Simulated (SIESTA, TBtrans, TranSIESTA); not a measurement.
# Green-function transport: 7 atomic layers of Ge(001), Ge-terminated, between Au(100) leads (relaxed at zero bias, lead layers held), part 2 of 4

A study of how the conductance of 7 atomic layers of Ge(001), Ge-terminated, between Au(100) leads (relaxed at zero bias, lead layers held) changes with the level of theory. The current runs along the third cell vector; the first and last atoms are layers of the leads.

SIESTA 5.4.2, TranSIESTA 5.4.2 and TBtrans 5.4.2; PBE, numerical atomic orbitals (DZP), PseudoDojo norm-conserving files converted to PSML; other levels are named step by step (the session's first sound run).

So far. Step 2 (Relaxing the channel): The path lists 9 of the run's 10 geometries; the energy of the last one is missing from the table. From the first geometry to the last the energy changes by -0.287 eV. Step 3 (Bulk run of the lead): SIESTA lists orbital radii in bohr. The longest on the lead's atoms, 6.13 bohr, is 3.24 Å, so two such orbitals overlap up to 6.49 Å; the nearest atoms of layers two apart are 10.63 Å apart.

## (4) Self-consistent junction, 0 V

This step: PBE, numerical atomic orbitals (DZP), PseudoDojo norm-conserving files converted to PSML; open system by non-equilibrium Green functions (TranSIESTA 5.4.2).

System of this step: 7 atomic layers of Ge(001), Ge-terminated, between Au(100) leads as built, then relaxed. The cell holds 33 atoms: 26 Au and 7 Ge. Cell: a = 4.170 Å, b = 4.170 Å, c = 36.713 Å, α = 90.0°, β = 90.0°, γ = 90.0°. Regions: left electrode layer, 8 atoms (8 Au); scattering region, 17 atoms (10 Au and 7 Ge); right electrode layer, 8 atoms (8 Au). The structure's axis is c.

Now the junction itself. A periodic cycle gives a start, then the density is found from Green functions with open boundaries, summed on a complex contour that starts below the deepest valence shell.

Input file DEV.fdf:

```
SystemLabel DEV
NumberOfAtoms 33
NumberOfSpecies 2
%block ChemicalSpeciesLabel
  1 79 Au
  2 32 Ge
%endblock ChemicalSpeciesLabel
LatticeConstant 1.0 Ang
%block LatticeVectors
  4.170000 0.000000 0.000000
  0.000000 4.170000 0.000000
  0.000000 0.000000 36.713435
%endblock LatticeVectors
AtomicCoordinatesFormat Ang
%block AtomicCoordinatesAndAtomicSpecies
  0.000000 0.000000 1.042500 1
  2.085000 2.085000 1.042500 1
  2.085000 0.000000 3.127500 1
  0.000000 2.085000 3.127500 1
  0.000000 0.000000 5.212500 1
  2.085000 2.085000 5.212500 1
  2.085000 0.000000 7.297500 1
  0.000000 2.085000 7.297500 1
  0.000000 -0.000000 9.321632 1
  2.085000 2.085000 9.305191 1
  2.085000 -0.000000 11.243015 1
  0.000000 2.085000 11.500682 1
  0.000000 -0.000000 13.031769 2
  2.085000 0.000000 14.490463 2
  2.085000 2.085000 15.910430 2
  0.000000 2.085000 17.314603 2
  -0.000000 0.000000 18.719272 2
  2.085000 0.000000 20.138588 2
  2.085000 2.085000 21.599384 2
  2.085000 -0.000000 23.392244 1
  0.000000 2.085000 23.132788 1
  -0.000000 -0.000000 25.340802 1
  2.085000 2.085000 25.323691 1
  2.085000 -0.000000 27.363409 1
  0.000000 2.085000 27.372186 1
  0.000000 0.000000 29.415935 1
  2.085000 2.085000 29.415935 1
  2.085000 0.000000 31.500935 1
  0.000000 2.085000 31.500935 1
  0.000000 0.000000 33.585935 1
  2.085000 2.085000 33.585935 1
  2.085000 0.000000 35.670935 1
  0.000000 2.085000 35.670935 1
%endblock AtomicCoordinatesAndAtomicSpecies
XC.Functional GGA
XC.Authors PBE
PAO.BasisSize DZP
PAO.EnergyShift 0.01 Ry
PAO.SplitNorm 0.15
Mesh.Cutoff 300 Ry
ElectronicTemperature 300 K
Spin non-polarized
MaxSCFIterations 200
SCF.MustConverge true
SCF.DM.Tolerance 0.002
SCF.H.Tolerance 0.03 eV
TS.SCF.DM.Tolerance 0.0001
TS.SCF.H.Tolerance 2.205e-04 Ry
SCF.Mixer.Method Pulay
SCF.Mixer.Weight 0.05
SCF.Mixer.History 10
WriteMullikenPop 1
%block kgrid.MonkhorstPack
  6 0 0 0.0
  0 6 0 0.0
  0 0 2 0.0
%endblock kgrid.MonkhorstPack
%block TS.Elecs
  Left
  Right
%endblock TS.Elecs
%block TS.Elec.Left
  HS ELEC.TSHS
  DM-init bulk
  chemical-potential Left
  semi-inf-direction -A3
  electrode-position 1
  bulk true
  Eta 0.0001 eV
  Out-of-core true
  tbt.Out-of-core false
%endblock TS.Elec.Left
%block TS.Elec.Right
  HS ELEC.TSHS
  DM-init bulk
  chemical-potential Right
  semi-inf-direction +A3
  electrode-position end -1
  bulk true
  Eta 0.0001 eV
  Out-of-core true
  tbt.Out-of-core false
%endblock TS.Elec.Right
%block TS.ChemPots
  Left
  Right
%endblock TS.ChemPots
%block TS.ChemPot.Left
  mu V/2
  contour.eq
    begin
      C-Left
      T-Left
    end
%endblock TS.ChemPot.Left
%block TS.Contour.C-Left
  part circle
  from -130.0 eV + V/2 to -10 kT + V/2
  points 40
  method g-legendre
%endblock TS.Contour.C-Left
%block TS.Contour.T-Left
  part tail
  from prev to inf
  points 10
  method g-fermi
%endblock TS.Contour.T-Left
%block TS.ChemPot.Right
  mu -V/2
  contour.eq
    begin
      C-Right
      T-Right
    end
%endblock TS.ChemPot.Right
%block TS.Contour.C-Right
  part circle
  from -130.0 eV - V/2 to -10 kT - V/2
  points 40
  method g-legendre
%endblock TS.Contour.C-Right
%block TS.Contour.T-Right
  part tail
  from prev to inf
  points 10
  method g-fermi
%endblock TS.Contour.T-Right
TS.Elecs.Neglect.Principal true
TS.Contours.Eq.Pole 2.5 eV
%block TS.Contours.nEq
  neq
%endblock TS.Contours.nEq
%block TS.Contour.nEq.neq
  part line
  from -|V|/2 - 5 kT to |V|/2 + 5 kT
  delta 0.02 eV
  method mid-rule
%endblock TS.Contour.nEq.neq
Diag.ParallelOverK true
SaveElectrostaticPotential true
DM.UseSaveDM true
SolutionMethod transiesta
TS.Voltage 0 eV
TS.SCF.dQ.Converge false
TS.Contours.nEq.Eta 0.005 eV
```

Run with:

```sh
$ OMP_NUM_THREADS=1 mpirun -n 4 siesta DEV.fdf > dzp.scf0.out
```

The log of the run:

```text
[set-up: chosen lines alone; mixer, timer, moment and ruler lines and repeats of a warning are left out throughout]
                           *  WELCOME TO SIESTA  *
reinit: Reading from file DEV.fdf
reinit: System Label: DEV
Semicore shell(s) with  8 electrons included in the valence for Au
Semicore shell(s) with 10 electrons included in the valence for Ge
# WARNING: This information might be incomplete!
siesta: System type = bulk
initatomlists: Number of atoms, orbitals, and projectors:     33   620   776
redata: Spin configuration                          = none
redata: Mesh Cutoff                                 =   300.0000 Ry
redata: Max. number of SCF Iter                     =      200
Total number of electrons:   592.000000
siesta: k-grid: Number of k-points = 46
Electrode: Left has very few k-points in the semi-infinite direction, at least 20 is recommended.
ts: Voltage                                         =    0.0000 Volts
ts: Electronic temperature                          =  300.000000 K
ts: Solution method                                 =    BTD
ts:           >> Electrodes <<
ts: >> Left
ts:   Semi-infinite direction for electrode         = negative wrt. E3
ts:   Chemical shift                                =    0.000000 eV
ts:   Electronic temperature                        =  300.000000 K
ts:   Bulk H, S in electrode region                 =    T
ts: >> Right
ts:   Semi-infinite direction for electrode         = positive wrt. E3
ts:   Chemical shift                                =    0.000000 eV
ts:   Electronic temperature                        =  300.000000 K
ts:   Bulk H, S in electrode region                 =    T
ts:            >> Residual contour <<
ts:    Number of poles                              =   16
ts:          >> Equilibrium contour <<
 Left principal cell is perfect!
 Right principal cell is perfect!
Attempting to read DM, EDM from TSDE file... Failed...
Attempting to read DM from file... Failed...
transiesta: Initialization run using siesta
InitMesh: MESH = 48 x 48 x 384 = 884736
InitMesh: Mesh cutoff (required, used) =   300.000   302.353 Ry
[...]
iscf     Eharris(eV)        E_KS(eV)     FreeEng(eV)     dDmax    Ef(eV) dHmax(eV)
   scf:    1  -116696.216746  -120107.237762  -120107.304503  1.725077 -0.189928464.978249
   scf:    2     2335.367707   -84663.601647   -84663.640457 16.835003 10.110539**********
   scf:    3  -127078.487354  -121367.975500  -121368.008781 16.882300  0.200731225.496264
   scf:    4  -121826.892169  -121761.167027  -121761.203702  0.389640  0.137476 33.907429
   scf:    5  -121756.867752  -121762.373066  -121762.407468  0.092093  0.068701 40.522426
   scf:    6  -121772.455252  -121769.826698  -121769.861675  0.097181 -0.033644 42.364923
   scf:    7  -121838.994447  -121812.089446  -121812.113008  0.427932 -1.488817 16.345532
   scf:    8  -121824.613683  -121819.407929  -121819.431429  0.146457 -1.751299  8.666100
   scf:    9  -121822.761454  -121821.232354  -121821.254079  0.062208 -1.861946  6.425374
   scf:   10  -121822.841900  -121823.008294  -121823.025431  0.122521 -2.239977  3.763836
   scf:   11  -121823.091169  -121823.113973  -121823.131044  0.015015 -2.218160  2.706243
   scf:   12  -121821.308772  -121822.748798  -121822.767057  0.036942 -2.179768  4.187645
   scf:   13  -121823.062753  -121823.246776  -121823.264256  0.029741 -2.237545  1.382812
   scf:   14  -121822.951335  -121823.188946  -121823.207037  0.019162 -2.212112  3.026208
   scf:   15  -121823.275210  -121823.272896  -121823.290538  0.013799 -2.236133  0.278552
   scf:   16  -121823.277950  -121823.276263  -121823.293989  0.008724 -2.243888  0.212362
   scf:   17  -121823.271988  -121823.275455  -121823.293244  0.003680 -2.254169  0.459366
   scf:   18  -121823.277360  -121823.277337  -121823.295147  0.003050 -2.245339  0.064737
   scf:   19  -121823.277600  -121823.277485  -121823.295322  0.001797 -2.248018  0.029115
SCF Convergence by DM+H criterion
max |DM_out - DM_in|         :     0.0017970517
max |H_out - H_in|      (eV) :     0.0291149797
SCF cycle converged after 19 iterations
[...]
*  WELCOME TO TRANSIESTA  *
[...]
transiesta: Initializing bulk DM in electrodes.
[...]
transiesta: Charge distribution, target =    592.00000
Total charge                  [Q]  :    592.01711
Device                        [D]  :    286.86609
Left                          [E1] :   150.85302
Left                 / device [C1] :     1.14877
Right                         [E2] :   150.85302
Right                / device [C2] :     1.14923
Other                         [O]  :      1.14698
Excess charge                [dQ]  :  1.71103E-02
ts-q:         D        E1        C1        E2        C2         dQ
ts-q:   287.349   150.853     1.480   150.853     1.406  0.109E+01
[...]
iscf     Eharris(eV)        E_KS(eV)     FreeEng(eV)     dDmax    Ef(eV) dHmax(eV)
ts-scf:    1  -141380.101990  -141377.050417  -141377.050417  0.233292 -2.248018 12.308801
ts-q:   286.895   150.853     1.081   150.853     1.278  0.107E+00
ts-scf:    2  -141325.939697  -141359.188584  -141359.188584  0.388514 -2.248018 20.667081
[... further lines left out ...]
ts-q:   286.868   150.853     1.185   150.853     1.182  0.880E-01
ts-scf:    9  -141370.187942  -141368.925832  -141368.925832  0.019084 -2.248018  0.495427
ts-q:   286.848   150.853     1.159   150.853     1.167  0.271E-01
ts-scf:   10  -141367.544863  -141368.246094  -141368.246094  0.012870 -2.248018  0.437280
ts-q:   286.825   150.853     1.149   150.853     1.162 -0.111E-01
ts-scf:   11  -141367.924362  -141368.090733  -141368.090733  0.010077 -2.248018  0.830449
ts-q:   286.841   150.853     1.147   150.853     1.159 -0.283E-03
ts-scf:   12  -141368.070125  -141368.080579  -141368.080579  0.002508 -2.248018  0.819121
ts-q:   286.846   150.853     1.161   150.853     1.167  0.274E-01
ts-scf:   13  -141368.919693  -141368.501465  -141368.501465  0.005210 -2.248018  0.377130
ts-q:   286.847   150.853     1.168   150.853     1.172  0.405E-01
ts-scf:   14  -141369.020163  -141368.760778  -141368.760778  0.001711 -2.248018  0.187227
ts-q:   286.849   150.853     1.171   150.853     1.173  0.453E-01
ts-scf:   15  -141368.888499  -141368.824527  -141368.824527  0.001100 -2.248018  0.092983
ts-q:   286.850   150.853     1.173   150.853     1.174  0.499E-01
ts-scf:   16  -141368.949709  -141368.887013  -141368.887013  0.001045 -2.248018  0.004187
ts-q:   286.852   150.853     1.174   150.853     1.174  0.523E-01
ts-scf:   17  -141368.944823  -141368.915852  -141368.915852  0.000712 -2.248018  0.043737
ts-q:   286.851   150.853     1.172   150.853     1.173  0.493E-01
ts-scf:   18  -141368.834824  -141368.875481  -141368.875481  0.000668 -2.248018  0.014075
ts-q:   286.851   150.853     1.172   150.853     1.174  0.500E-01
ts-scf:   19  -141368.892230  -141368.883829  -141368.883829  0.000206 -2.248018  0.000657
ts-q:   286.851   150.853     1.172   150.853     1.173  0.500E-01
ts-scf:   20  -141368.881353  -141368.882590  -141368.882590  0.000057 -2.248018  0.001142
SCF Convergence by DM+H criterion
max |DM_out - DM_in|         :     0.0000566431
max |H_out - H_in|      (eV) :     0.0011419691
     Q(TS) - Q(dev)          :     0.0500269271
SCF cycle converged after 20 iterations
[...]
siesta: E_KS(eV) =          -121823.2585
[...]
Max    2.105691    constrained
[...]
Max    2.105691    constrained
[...]
transiesta: Charge distribution, target =    592.00000
Total charge                  [Q]  :    592.05003
Device                        [D]  :    286.85108
Left                          [E1] :   150.85302
Left                 / device [C1] :     1.17243
Right                         [E2] :   150.85302
Right                / device [C2] :     1.17349
Other                         [O]  :      1.14698
Excess charge                [dQ]  :  5.00269E-02
[...]
siesta: Final energy (eV):
siesta:  Band Struct. =  -18701.527815
siesta:       Kinetic =   42828.872271
siesta:       Hartree =   82575.747967
siesta:         Edftu =       0.000000
siesta:       Eso     =       0.000000
siesta:    Ext. field =       0.000000
siesta:         Exch. =  -21283.682985
siesta:         Corr. =   -1291.682605
siesta:     Bulk bias =       0.000000
siesta:   Exch.-corr. =  -22575.365591
siesta:  Ion-electron = -210691.782287
siesta:       Ion-ion =  -13960.730892
siesta:       Ekinion =       0.000000
siesta: D3 dispersion =       0.000000
siesta:         Total = -121823.258532
ts:         E-dN  =       0.000000
ts:     Band Stru =   -8512.764458
ts:       Kinetic =   24362.183718
ts:      Ion-elec = -211770.717793
ts:         Total = -141368.882590
siesta:         Fermi =      -2.248018
[...]
WARNING: BASIS_ENTHALPY and BASIS_HARRIS_ENTHALPY files are deprecated. They will be removed in future releases.
[...]
Job completed
Job completed
```

The job ended after 7.3 min (4 MPI ranks of Arm Neoverse V2, shared host; peak memory 1.3 GiB).

This step gave:

```yaml
orbitals: 620
excess_charge_of_the_open_region: 0.05 e
```

The open region is not held to a fixed charge; it ends 0.05 electron over neutrality, which can shift levels.

## (5) Transmission at zero bias

This step: PBE, numerical atomic orbitals (DZP), PseudoDojo norm-conserving files converted to PSML; open system by non-equilibrium Green functions (TBtrans 5.4.2).

With the Hamiltonian fixed, the transmission follows on an energy grid along the real axis; no further self-consistency is needed.

Input file TBT.fdf:

```
TS.Voltage 0 eV
%block TBT.k
  12 0 0 0.0
  0 12 0 0.0
  0 0 1 0.0
%endblock TBT.k
%block TBT.Contour.line
  from -0.62 eV to 0.62 eV
  delta 0.04 eV
  method mid-rule
%endblock TBT.Contour.line
TBT.T.Bulk true
TBT.DOS.Gf true
TBT.T.Eig 0
TBT.Elecs.Eta 0.0001 eV
%include DEV.fdf
```

Run with:

```sh
$ OMP_NUM_THREADS=1 mpirun -n 4 tbtrans TBT.fdf > dzp.tbt0.out
```

The log of the run:

```text
[set-up: chosen lines alone; mixer, timer, moment and ruler lines and repeats of a warning are left out throughout]
                           *  WELCOME TO TBtrans  *
reinit: Reading from file TBT.fdf
reinit: System Label: DEV
tbt: Number of transport k-points = 74
tbt: Electronic temperature (reference)             =  300.0000 K
tbt: No applied bias
tbt:           >> Electrodes <<
tbt: >> Left
tbt:   Chemical shift                               =    0.000000 eV
tbt:   Electronic temperature                       =  300.000000 K
tbt:   Electrode self-energy imaginary Eta          =  0.1000E-03 eV
tbt: >> Right
tbt:   Chemical shift                               =    0.000000 eV
tbt:   Electronic temperature                       =  300.000000 K
tbt:   Electrode self-energy imaginary Eta          =  0.1000E-03 eV
ts:              >> TBtrans contour <<
 Left principal cell is perfect!
 Right principal cell is perfect!
Region (17): [A]-device
  [ 9 -- 25 ]
  [ 1 -- 8 ]
  [ 9 -- 14 ]
  [ 26 -- 33 ]
  [ 19 -- 25 ]
Region (4): [TRI] device region
tbt: [memory] sum of electrode and sparse: 10.395 MB
tbt: Estimated file size of DEV.TBT.nc: 5.461 MB
[...]
Currents (ensure entire Fermi function window):
Left -> Right, V [V] / I [A]:  0.00000     V /  0.00000     A
Left -> Right, V [V] / P [W]:  0.00000     V /  0.00000     W
```

Wall time 3.3 min (4 MPI ranks); peak memory 0.22 GiB.

This step gave:

```yaml
transmission_at_the_fermi_level: 0.4070
open_channels_of_the_lead: 1.923
conductance: 0.4066 G₀
conductance_per_area: 1.81e14 S/m²
thermopower: -2.606 μV/K
```

One spin. Transmission against energy, zero at the Fermi level:

```csv
energy (eV),transmission
-0.600,0.391
-0.560,0.396
-0.520,0.393
-0.480,0.387
-0.440,0.377
-0.400,0.385
-0.360,0.382
-0.320,0.372
-0.280,0.357
-0.240,0.345
-0.200,0.348
-0.160,0.362
-0.120,0.379
-0.080,0.397
-0.040,0.403
0.000,0.407
0.040,0.411
0.080,0.417
0.120,0.425
0.160,0.437
0.200,0.439
0.240,0.432
0.280,0.440
0.320,0.447
0.360,0.451
0.400,0.459
0.440,0.472
0.480,0.484
0.520,0.490
0.560,0.511
0.600,0.527
```

At the mean Fermi level; k in fractions of b1, b2. Transmission by k, the first 40 of 74 rows:

```csv
k1,k2,weight,t
-0.4167,0,0.01389,1.268
-0.3333,0,0.01389,1.44
-0.25,0,0.01389,1.36
-0.1667,0,0.01389,1.117
-0.08333,0,0.01389,0.3428
0,0,0.006944,0.2898
0.5,0,0.006944,1.113
-0.4167,0.08333,0.01389,0.7004
-0.3333,0.08333,0.01389,0.6725
-0.25,0.08333,0.01389,0.715
-0.1667,0.08333,0.01389,0.5921
-0.08333,0.08333,0.01389,0.777
0,0.08333,0.01389,0.3461
0.08333,0.08333,0.01389,0.777
0.1667,0.08333,0.01389,0.5921
0.25,0.08333,0.01389,0.715
0.3333,0.08333,0.01389,0.6725
0.4167,0.08333,0.01389,0.7004
0.5,0.08333,0.01389,0.7157
-0.4167,0.1667,0.01389,0.05754
-0.3333,0.1667,0.01389,0.03506
-0.25,0.1667,0.01389,0.07646
-0.1667,0.1667,0.01389,0.8947
-0.08333,0.1667,0.01389,0.6508
0,0.1667,0.01389,1.091
0.08333,0.1667,0.01389,0.6508
0.1667,0.1667,0.01389,0.8947
0.25,0.1667,0.01389,0.07646
0.3333,0.1667,0.01389,0.03506
0.4167,0.1667,0.01389,0.05754
0.5,0.1667,0.01389,0.08357
-0.4167,0.25,0.01389,0.02029
-0.3333,0.25,0.01389,0.02719
-0.25,0.25,0.01389,0.04294
-0.1667,0.25,0.01389,0.07826
-0.08333,0.25,0.01389,0.6548
0,0.25,0.01389,1.332
0.08333,0.25,0.01389,0.6548
0.1667,0.25,0.01389,0.07826
0.25,0.25,0.01389,0.04294
```

Mulliken DOS an atom, one spin over height of the atomic layer and energy from the Fermi level.

Ten even steps from '_' (0.076 states/eV) to '@' (0.224 states/eV), each cell a mean:
```
==++@@==::..::==@@==--==
====%%--::....--%%==--==
====%%--......--%%==--==
++==##::......::##====**
++==**::..__..::##==++**
++==##::..__..::##====++
====##::......::##++++++
==++##::::..::::%%++++==
====**::..__..::**==----
----++..______::++------
++--==..______..++----++
++--==..______..==----++
====++..______..++----++
====++..______..++====++
====**..______..**======
==++**....__..::**==++==
==++**....____..**++==++
==++**....__....########
==++**....__....****++++
====**..______..**++====
====++..______..++====--
==--==..______..++==----
```
Columns: height of the atomic layer (Å) from 9.31 to 27.4 (not evenly spaced); rows upwards: energy from the Fermi level (eV) from -0.6 to 0.6.

One spin. Open channels of the lead against energy, zero at the Fermi level:

| energy (eV) | open channels of the lead |
| --- | --- |
| -0.600 | 1.70 |
| -0.560 | 1.70 |
| -0.520 | 1.76 |
| -0.480 | 1.76 |
| -0.440 | 1.78 |
| -0.400 | 1.78 |
| -0.360 | 1.78 |
| -0.320 | 1.76 |
| -0.280 | 1.81 |
| -0.240 | 1.81 |
| -0.200 | 1.81 |
| -0.160 | 1.81 |
| -0.120 | 1.87 |
| -0.080 | 1.92 |
| -0.040 | 1.92 |
| 0.000 | 1.92 |
| 0.040 | 1.92 |
| 0.080 | 1.87 |
| 0.120 | 1.87 |
| 0.160 | 1.92 |
| 0.200 | 1.92 |
| 0.240 | 1.92 |
| 0.280 | 1.92 |
| 0.320 | 1.98 |
| 0.360 | 1.98 |
| 0.400 | 1.98 |
| 0.440 | 1.98 |
| 0.480 | 1.92 |
| 0.520 | 1.92 |
| 0.560 | 1.98 |
| 0.600 | 1.98 |

One spin; device region. The density of states, device by energy, zero at the Fermi level; read off at these points:

```
energy (eV)  density of states, device (states/eV)
     -0.600                                   2.10
     -0.560                                   2.11
     -0.480                                   2.24
     -0.440                                   2.37
     -0.360                                   2.60
     -0.320                                   2.35
     -0.240                                   2.32
     -0.200                                   2.27
     -0.160                                   2.22
     -0.080                                   2.19
     -0.040                                   2.16
      0.000                                   2.15
      0.040                                   2.20
      0.080                                   2.06
      0.160                                   2.25
      0.200                                   2.49
      0.240                                   2.51
      0.320                                   2.42
      0.360                                   2.46
      0.400                                   2.46
      0.440                                   2.46
      0.480                                   2.30
      0.560                                   2.44
      0.600                                   2.51
```

The conductance is 0.407 G0. By hand: With G0 = 2e²/h = 77.48 µS, G = 0.407 × 77.48 µS = 31.5 µS, a resistance of 31.7 kΩ a cell. Mott's formula S = −(π²k²T/3e) d ln T/dE has the factor 7.33 µV/K × eV at 300 K; T(−0.05 eV) = 0.4013 and T(+0.05 eV) = 0.4123 give a slope of 0.271 per eV and S ≈ -1.98 µV/K, against -2.61 from the full integral. Per area that is a resistance of 0.00552 Ω µm², or 4.35 fΩ m² once the contact resistance of the lead's 1.916 channels (thermal mean) is taken off.

[end of part 2 of 4]

[Logs are printed without paths, hosts, clocks, repeated set-up lines and the standing remarks that a program may print on its own settings, such as how far it seeks lower states.]

[Hosts, paths, dates, database ids (printed as entryN), source tags and the programs' standing remarks are cut or masked in the printed files.]

[The hand estimate by Mott's formula is printed only where it lies within 25 % of the full integral.]
